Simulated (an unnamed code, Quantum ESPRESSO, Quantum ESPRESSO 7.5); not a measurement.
## Screening and band shifts of honeycomb GaN, 1 layer

Wanted: polarisability and gap of honeycomb GaN, 1 layer against a perpendicular field.

Main program and level: Quantum ESPRESSO 7.5; plane-wave DFT, PBE, GBRV ultrasoft pseudopotentials (geometry and cross-check by the unnamed code with PAW datasets; geometry under PBE).

## (1) Starting point

The cell holds 2 atoms: 1 N and 1 Ga. Cell: a = 3.210 Å, b = 3.210 Å, c = 17.000 Å, α = 90.0°, β = 90.0°, γ = 120.0°. It derives from GaN. Vacuum lies along c.

This sheet is a model structure: its symmetry is held, and its stability is not tested here.

## (2) Relaxation with the unnamed code

The geometry comes first, from a plane-wave PAW code, so that the later runs on this slab share one structure.

The input, input.yaml:

```yaml
crystal:
  lattice:
    - [3.21, 0.0, 0.0]
    - [-1.605, 2.7799415461, 0.0]
    - [0.0, 0.0, 17.0]
  atoms:
    - { symbol: "N", position: [0.6666666667, 0.3333333333, 0.5] }
    - { symbol: Ga, position: [0.3333333333, 0.6666666667, 0.5] }
kpoints:
  mp_grid: { grid: [12, 12, 1] }
hamiltonian:
  xc: pbe
scf:
  occupations: { method: fermi_dirac, width: 0.05 }
  convergence: { dr2_threshold: 1.0e-08 }
efield:
  axis: 3
  dipole_correction: true
  ramp_position: 0.97
  ramp_width: 0.04
relax:
  f_tol: 0.01
  cell: { fix: [c, alpha, beta] }
output:
  write_potential: true
  write_density: true
  volumetric_format: npy
```

Command:

```bash
$ dft run input.yaml --threads 2 --pin off --max-ram 4096MiB --backend cpu --events-out ev --progress --plain --runs-dir out
```

Numbers of over 12 decimals in the logs are rounded to 6 here.

The log of the run:

```text
Warning: relax.cell: scf.convergence.dr2_threshold = 1e-8 eV is looser than the 2e-10 eV advised for a relaxation that steers and ends on the stress (1e-10 eV for each atom of the cell: 2). What an SCF threshold leaves in a stress goes as its square root, and in the free energy as the threshold itself, and one threshold admits the most on a small cell: [figures from the program's tests cut] Set scf.convergence.dr2_threshold to 2e-10 eV or tighter. The threshold is an SCF's pass mark: one that does not reach it within its budget of iterations ends unconverged, or closes short of it on a stop that the run arms, and scf.convergence.dr2_threshold's page says what that costs each kind of run
Engine: dft, aarch64-unknown-linux-gnu
Pseudopotentials: kind: paw
Pseudopotential: N, paw, valence charge 5, recommended cutoff 420 eV (normal), N.paw
Pseudopotential: Ga, paw, valence charge 13, recommended cutoff 420 eV (normal), Ga.paw
Functional definition: PBE
  parameter kappa = 0.804
  parameter beta = 0.066725
  exchange = pbe_x(kappa = kappa, mu = beta*pi^2/3)
  correlation = pbe_c(beta = beta)
Crystal: 2 atoms, lattice volume = 151.701 Å³
Basis set: ecut = 420 eV, 2985 PW (Γ), exchange–correlation on 48×48×240 points (8 copies of the dense FFT grid, shifted against one another)
Bands: 13, of which v1, the nominal top of the filled ones, is band 9 counted from 1 (8 counted from 0)
Symmetry: 6 space group operations
k-points: 19 of 144 (time reversal used)
Non-local potential: N, projectors of the file, l = 0: 2, l = 1: 2, l = 2: 1
Non-local potential: Ga, projectors of the file, l = 0: 2, l = 1: 2, l = 2: 3, l = 3: 1
PAW form: soft (Blöchl's): semilocal exchange-correlation on the pseudo side does not see the compensation charge
PAW one-centre angular grid: N, 110 points (default); XC on 64 Gauss nodes
PAW one-centre angular grid: Ga, 590 points (default); XC on 64 Gauss nodes
Initial density: superposition of atomic densities (neutral atoms: chi_scale 0, normalization atom), corrected by the library's trained network
Initial wavefunctions: pseudopotential atomic-orbital guess
Functional: x = pbe(κ = 0.804, μ = 0.219515), c = pbe(β = 0.066725)
SCF iter   1: F=—  HF=-4167.205878 eV  |F-HF|=—  |Δ(HF+E_count)|=         —  Δρ=2.17e-3  dr2=6.03e-3  ethr=1.77e-3  p=-0.000 e·Å  D=-2.07e-4 V/Å  ΔV_dip=0.00 eV  dr2_dipole=3.23e-8  V_vac-E_F(+/−)=3.97/3.97 eV  ⟨swp⟩=6.0  Hψ=1446  notcnv=0
efield: sawtooth ramp at fractional position 0.9700 (set: `efield.ramp_position`, or a place that a band, a saddle search or an elastic batch's reference lends), width 0.0400; the density the first Hamiltonian is built on has a dipole p = -0.000 e·Å; the dipole correction subtracts the counter field D = -2.07e-4 V/Å, which shifts the + side's vacuum level by +0.00 eV against the − side's; the planar-averaged density in the ramp window peaks in size at 3.5e-5 e/Å³
preconditioner: auto → none  [insulator: Δε(μ)=2.102 eV  Ē_g=16.011 eV  σ=0.050 eV  W_gap=1.00  n_scr=10 (ndim 8)  ℏωp=12.8 eV  f_vac=0.761  D(μ)=0.00/eV (n_scr^D=0)  ε∞_Penn≈1.6]
SCF iter   2: F=—  HF=-4167.206411 eV  |F-HF|=—  |Δ(HF+E_count)|=   5.33e-4  Δρ=1.31e-3  dr2=2.55e-3  ethr=3.35e-5  p=-0.000 e·Å  D=-6.83e-5 V/Å  ΔV_dip=0.00 eV  dr2_dipole=1.36e-10  V_vac-E_F(+/−)=4.14/4.14 eV  ⟨swp⟩=2.2  Hψ=644  notcnv=0
SCF iter   3: F=—  HF=-4167.206135 eV  |F-HF|=—  |Δ(HF+E_count)|=   2.76e-4  Δρ=4.84e-4  dr2=2.02e-4  ethr=1.42e-5  p=-0.000 e·Å  D=-6.94e-5 V/Å  ΔV_dip=0.00 eV  dr2_dipole=2.04e-9  V_vac-E_F(+/−)=4.12/4.12 eV  ⟨swp⟩=2.1  Hψ=364  notcnv=0
SCF iter   4: F=—  HF=-4167.206458 eV  |F-HF|=—  |Δ(HF+E_count)|=   3.23e-4  Δρ=5.93e-5  dr2=3.89e-6  ethr=1.12e-6  p=-0.000 e·Å  D=-1.35e-5 V/Å  ΔV_dip=0.00 eV  dr2_dipole=4.95e-11  V_vac-E_F(+/−)=4.17/4.17 eV  ⟨swp⟩=2.0  Hψ=405  notcnv=0
SCF iter   5: F=—  HF=-4167.206461 eV  |F-HF|=—  |Δ(HF+E_count)|=   2.45e-6  Δρ=2.17e-5  dr2=4.45e-7  ethr=2.16e-8  p=-0.000 e·Å  D=-5.80e-6 V/Å  ΔV_dip=0.00 eV  dr2_dipole=3.42e-12  V_vac-E_F(+/−)=4.18/4.18 eV  ⟨swp⟩=2.0  Hψ=469  notcnv=0
SCF iter   6: F=—  HF=-4167.206463 eV  |F-HF|=—  |Δ(HF+E_count)|=   2.66e-6  Δρ=5.88e-6  dr2=4.61e-8  ethr=2.47e-9  p=-0.000 e·Å  D=-8.74e-6 V/Å  ΔV_dip=0.00 eV  dr2_dipole=2.39e-11  V_vac-E_F(+/−)=4.18/4.18 eV  ⟨swp⟩=2.0  Hψ=469  notcnv=0
SCF iter   7: F=-4167.206464 eV  HF=-4167.206464 eV  |F-HF|=6.37e-12  |Δ(HF+E_count)|=   1.00e-7  Δρ=1.77e-6  dr2=3.87e-9  ethr=5.56e-11  p=-0.000 e·Å  D=-4.87e-6 V/Å  ΔV_dip=0.00 eV  dr2_dipole=8.95e-12  V_vac-E_F(+/−)=4.18/4.18 eV  ⟨swp⟩=8.6  Hψ=1493  notcnv=0
SCF 1 converged in 7 iterations: F = -4167.206464 eV  dr2 = 3.87e-9
  greatest PAW one-centre occupation: 0.996 electrons in one spin orbital (limit 2), on the Ga atom at site 1 (counted from 0), in its partial waves of l = 2
relax step   1: F+E_penalty+E_count = -4167.20646358 eV  Δ(F+E_penalty+E_count) = +0.000e0 eV  max|allowed force component| = 4.763e-6 eV/Å  Δτ_max = 0.0000 Å  P = +0.054 GPa  Ω = 151.701 Å³  fix = [c, alpha, beta]  reactions: c +0.000 GPa  (7 SCF iters, accepted)
Crystal: 2 atoms, lattice volume = 151.809 Å³
Initial density: handed on by an earlier stage of this run
Initial wavefunctions: those handed on with the density
iter 1 solved again at ethr=9.61e-8 eV; its pass at ethr=3.10e-3 eV (dr2=1.73e-5 eV) is discarded
SCF iter   1: F=—  HF=-4167.206467 eV  |F-HF|=—  |Δ(HF+E_count)|=         —  Δρ=9.44e-5  dr2=1.76e-5  ethr=9.61e-8  p=-0.000 e·Å  D=-4.87e-6 V/Å  ΔV_dip=0.00 eV  dr2_dipole=1.54e-11  V_vac-E_F(+/−)=4.18/4.18 eV  ⟨swp⟩=2.2  Hψ=1667  notcnv=0
efield: sawtooth ramp at fractional position 0.9700 (set: `efield.ramp_position`, or a place that a band, a saddle search or an elastic batch's reference lends), width 0.0400; the density the first Hamiltonian is built on has a dipole p = -0.000 e·Å; the dipole correction subtracts the counter field D = -4.87e-6 V/Å, which shifts the + side's vacuum level by +0.00 eV against the − side's; the planar-averaged density in the ramp window peaks in size at 8.1e-6 e/Å³
preconditioner: auto → none  [insulator: Δε(μ)=2.157 eV  Ē_g=16.068 eV  σ=0.050 eV  W_gap=1.00  n_scr=10 (ndim 8)  ℏωp=12.8 eV  f_vac=0.760  D(μ)=0.00/eV (n_scr^D=0)  ε∞_Penn≈1.6]
SCF iter   2: F=—  HF=-4167.206472 eV  |F-HF|=—  |Δ(HF+E_count)|=   5.28e-6  Δρ=7.45e-5  dr2=7.84e-6  ethr=9.61e-8  p=-0.000 e·Å  D=-7.90e-6 V/Å  ΔV_dip=0.00 eV  dr2_dipole=7.86e-12  V_vac-E_F(+/−)=4.19/4.18 eV  ⟨swp⟩=2.0  Hψ=406  notcnv=0
SCF iter   3: F=—  HF=-4167.206458 eV  |F-HF|=—  |Δ(HF+E_count)|=   1.41e-5  Δρ=1.26e-5  dr2=1.10e-7  ethr=4.35e-8  p=-0.000 e·Å  D=-6.60e-6 V/Å  ΔV_dip=0.00 eV  dr2_dipole=2.20e-16  V_vac-E_F(+/−)=4.18/4.18 eV  ⟨swp⟩=2.1  Hψ=310  notcnv=0
SCF iter   4: F=—  HF=-4167.206458 eV  |F-HF|=—  |Δ(HF+E_count)|=   1.94e-9  Δρ=2.40e-6  dr2=4.65e-9  ethr=5.56e-11  p=-0.000 e·Å  D=-6.59e-6 V/Å  ΔV_dip=0.00 eV  dr2_dipole=6.34e-15  V_vac-E_F(+/−)=4.18/4.18 eV  ⟨swp⟩=8.5  Hψ=1522  notcnv=0
SCF iter   5: F=-4167.206458 eV  HF=-4167.206458 eV  |F-HF|=2.00e-10  |Δ(HF+E_count)|=   3.35e-9  Δρ=4.72e-7  dr2=2.28e-10  ethr=2.59e-11  p=-0.000 e·Å  D=-6.65e-6 V/Å  ΔV_dip=0.00 eV  dr2_dipole=2.50e-15  V_vac-E_F(+/−)=4.18/4.18 eV  ⟨swp⟩=7.8  Hψ=1405  notcnv=0
SCF 2 converged in 5 iterations: F = -4167.206458 eV  dr2 = 2.28e-10
relax step   2: F+E_penalty+E_count = -4167.20645808 eV  Δ(F+E_penalty+E_count) = +5.492e-6 eV  max|allowed force component| = 6.878e-6 eV/Å  Δτ_max = 0.0000 Å  P = +0.026 GPa  Ω = 151.809 Å³  energy of the carried Pulay correction = -4.558e-5 eV  fix = [c, alpha, beta]  reactions: c -0.000 GPa  (5 SCF iters, accepted)
Initial wavefunctions: pseudopotential atomic-orbital guess (no wavefunctions were taken with the density)
iter 1 solved again at ethr=4.77e-8 eV; its pass at ethr=3.10e-3 eV (dr2=8.58e-6 eV) is discarded
SCF iter   1: F=—  HF=-4167.206488 eV  |F-HF|=—  |Δ(HF+E_count)|=         —  Δρ=1.53e-6  dr2=6.79e-10  ethr=4.77e-8  p=-0.000 e·Å  D=-6.65e-6 V/Å  ΔV_dip=0.00 eV  dr2_dipole=5.59e-15  V_vac-E_F(+/−)=4.18/4.18 eV  ⟨swp⟩=4.1  Hψ=2317  notcnv=0
efield: sawtooth ramp at fractional position 0.9700 (set: `efield.ramp_position`, or a place that a band, a saddle search or an elastic batch's reference lends), width 0.0400; the density the first Hamiltonian is built on has a dipole p = -0.000 e·Å; the dipole correction subtracts the counter field D = -6.65e-6 V/Å, which shifts the + side's vacuum level by +0.00 eV against the − side's; the planar-averaged density in the ramp window peaks in size at 8.1e-6 e/Å³
eigensolver tolerance schedule: the retry pair's looser diagonalisation over-reported the residual by 12637.72 of it (diagonalisation noise at 0.24 of the residual, at the tolerance the schedule requests for it); recorded, not acted on — ethr = c·dr2/N_el stays at c = 1.0e-1
preconditioner: auto → none  [insulator: Δε(μ)=2.159 eV  Ē_g=16.071 eV  σ=0.050 eV  W_gap=1.00  n_scr=10 (ndim 8)  ℏωp=12.8 eV  f_vac=0.760  D(μ)=0.00/eV (n_scr^D=0)  ε∞_Penn≈1.6]
SCF iter   2: F=-4167.206497 eV  HF=-4167.206497 eV  |F-HF|=3.43e-10  |Δ(HF+E_count)|=   8.65e-6  Δρ=9.04e-7  dr2=5.50e-10  ethr=3.77e-12  p=-0.000 e·Å  D=-6.59e-6 V/Å  ΔV_dip=0.00 eV  dr2_dipole=5.56e-15  V_vac-E_F(+/−)=4.18/4.18 eV  ⟨swp⟩=11.8  Hψ=1888  notcnv=0
SCF 3 converged in 2 iterations: F = -4167.206497 eV  dr2 = 5.50e-10
relax step   3: F+E_penalty+E_count = -4167.20649661 eV  Δ(F+E_penalty+E_count) = -3.853e-5 eV  max|allowed force component| = 6.644e-6 eV/Å  Δτ_max = 0.0000 Å  P = +0.026 GPa  Ω = 151.809 Å³  fix = [c, alpha, beta]  reactions: c -0.000 GPa  stress off target by 3.93e-2 GPa on what of the cell is left free  SCF on the basis re-selected at this cell (its energy is not comparable with the rows above)  (2 SCF iters)
basis re-selected at this cell: Δ(F+E_penalty+E_count) = -3.853e-5 eV, ΔP = +0.000 GPa vs the last step (what re-selecting the basis moved, of the pressure what is left beyond the Pulay correction that the steps carried, after the strain that the cell walked since its last selection, with what the two solves' SCF thresholds leave and, on support functions, any second-order correction that the steps lacked; it is no m [...]
WARN: The output density's exchange-correlation potential varies sharply where the density is thin. Do not read a vacuum level from v_tot or v_xc, or from such a field of the output density. On a cell that repeats whose density bears no net charge and no dipole along the vacuum's axis use v_es (v_loc + v_h of the components); under efield.dipole_correction with no amplitude use v_es + v_field, which holds any externa [...]
SCF converged after 2 iterations
Free energy (F): -4167.206497 eV
Harris-Foulkes:  -4167.206497 eV  (|F-HF|=3.43e-10)
Internal energy: -4167.206497 eV  (E = F + TS)
E sigma→0 (E₀):  -4167.206497 eV
Fermi energy:    -1.981456 eV
Dipole field:    D = -0.000007 V/Å  (p = -0.000006 e·Å, saw-weighted, corrected)
Work function:   Φ+ = 4.1834 eV   Φ− = 4.1833 eV
Levels:          The Fermi level and band energies are counted from a zero that moves with the ramp; work functions are not
--- Per-component energies (eV) ---
  E_band       = -229.732222
  E_kinetic    = 244.537624
  E_local      = -9632.746977  (includes V_loc(G=0)·N_el)
  E_nonlocal   = 472.860893
  E_hartree    = 4626.020266
  E_xc         = -127.706816
  E_vxc        = -132.440515  (∫ρ·V_xc dr)
  E_paw        = -2118.370899  (= ΣΔE_a)
  E_vpaw       = -433.983154  (= ΣTr[D̂ρ^β])
  E_aug_tail   = -0.000031  (compensation charges beyond the density's cutoff)
  E_efield     = 0.000000  (sawtooth field / dipole correction)
  E_vefield    = 0.000021  (∫n·V_field dr)
  E_ewald      = 2368.199443
  E_smearing   = -0.000000  (= −TS)
  E_closure    = 0.000000  (closes the sum)
  Σ components = -4167.206497   (vs F -4167.206497, Δ=0.00e0)
--- Forces (eV/Å), atoms counted from 1 ---
  atom   1  N      0.00000000    -0.00000000    -0.00000655
  atom   2  Ga    -0.00000000     0.00000000     0.00000674
  max |Σ_I F_I| component: 1.93e-7 eV/Å
--- Stress (GPa, compression-positive) ---
        0.039272      -0.000000       0.000000
       -0.000000       0.039272       0.000000
        0.000000       0.000000      -0.000013
  P = ⅓ Tr σ = 0.0262 GPa (0.262 kbar)
--- Band table (eV; the first three rows and the last of 19) ---
  k-point 0: bands = [... 5 lower, -15.5561, -5.6640, -3.3904, -3.3904, -0.9337, 1.6962, 1.9785, 2.8718]
  k-point 1: bands = [... 5 lower, -15.5186, -5.5545, -4.0160, -3.5322, -0.4743, 1.7884, 2.1453, 3.0354]
  k-point 2: bands = [... 5 lower, -15.4008, -5.2541, -5.2371, -3.8976, 0.3149, 2.0282, 2.6062, 3.4941]
  k-point 18: bands = [... 5 lower, -14.0239, -8.6431, -7.3396, -3.0930, 1.9789, 4.2932, 5.7833, 6.2500]
--- Relaxed structure (2 steps of the walk, 2 accepted, 1 SCFs on fresh bases) ---
  F+E_penalty+E_count = -4167.20649661 eV   max|allowed force component| = 6.644e-6 eV/Å   (the final SCF, on the basis selected at the relaxed cell)
  cell:  # Å, volume = 151.8090 Å³
    - [3.211138, 0, 0]
    - [-1.605569, 2.780927, 0]
    - [0, 0, 17.0]
  atoms:
    - { symbol: N, position: [0.666667, 0.333333, 0.500000] }
    - { symbol: Ga, position: [0.333333, 0.666667, 0.500000] }
```

Wall time 4.3 s (2 threads of Arm Neoverse V2, shared host); peak memory 0.41 GiB.

Little changed from the start: no atom moved by 0.005 Å and no cell edge by 0.1 %.

Numbers from this step:

```
free energy                                                      : -4167.2065 eV
Fermi energy                                                     : -1.981 eV
gap by band count                                                : 2.159 eV
symmetry operations                                              : 6
dipole along the normal                                          : -5.63e-6 e·Å
vacuum level at the upper face over a Fermi level inside the gap : 4.183 eV
vacuum level at the lower face over a Fermi level inside the gap : 4.183 eV
```

[end of part 1 of 6]

[Logs are printed without paths, hosts, clocks, repeated set-up lines and the standing remarks that a program may print on its own settings, such as how far it seeks lower states.]

[Hosts, paths, dates, database ids (printed as entryN), source tags and the programs' standing remarks are cut or masked in the printed files.]

[Maps of the electrostatic potential energy from the unnamed code leave out the sawtooth potential of an applied field or a dipole correction, so their vacuum need not be flat; planar profiles and work functions include it.]
